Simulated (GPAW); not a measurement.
Entries from a set of simulations; values are calculated unless marked as measured.

1T-VO2 monolayer: simulated STM images. The cell holds 3 atoms: 2 O and 1 V. Cell: a = 2.854 Å, b = 2.854 Å, c = 20.047 Å, α = 90.0°, β = 90.0°, γ = 120.0°. Vacuum lies along c. The calculation used GPAW, PAW setups; slab in vacuum (and 1 further level or step) in GPAW 26.7.0, with mode pw, cutoff 500 eV, PBE, k mesh (12, 12), fermi-dirac smearing, smearing width 0.05 eV, nbands 160, dipole on, probe 6.8 Å, height 4 Å, vac 9 Å, STM (-1, 1) V, collinear spin, starting moments 0 1 0 μB in one of its runs. The work function, upper and lower face is 6.629 and 6.624 eV, the dipole along the normal is -2.0e-4 e Å and the corrugation at -1 V is 0.447 Å as printed, 0.21 Å or less without short-wave noise. The corrugation at 1 V is 0.191 Å as printed, 0.11 Å or less without short-wave noise. It took 3 runs, 16 min in all on 1 thread of Arm Neoverse V1, shared host (the runs of this entry). At -1 V and 1 V GPAW's map carries short-wave noise, which can't be real at this height: without waves under 1.5 Å it spans 0.21 Å against 0.45 Å printed and 0.11 Å against 0.19 Å printed. The reading below uses the filtered value, which may still be too high. The corrugation at constant current is largest at -1 V, where the tip height varies by 0.21 Å over the cell. Negative sample bias images filled states, positive bias empty ones. The images are of Tersoff-Hamann type: an s-wave tip, no tip-sample forces, heights closer than in a microscope. One magnetic start was tried; another order may lie lower. The layer's cell and atoms come from the relaxation; spin-orbit coupling and temperature are left out.

```xyz
3
Lattice="2.8536 0.0000 0.0000 -1.4268 2.4713 0.0000 0.0000 0.0000 20.0469" Properties=species:S:1:pos:R:3
O     1.4268    0.8238    9.0000
V     0.0000    0.0000   10.0234
O     0.0000    1.6476   11.0469
```

[Logs are printed without paths, hosts, clocks, repeated set-up lines and the standing remarks that a program may print on its own settings, such as how far it seeks lower states.]

[Hosts, paths, dates, database ids (printed as entryN), source tags and the programs' standing remarks are cut or masked in the printed files.]
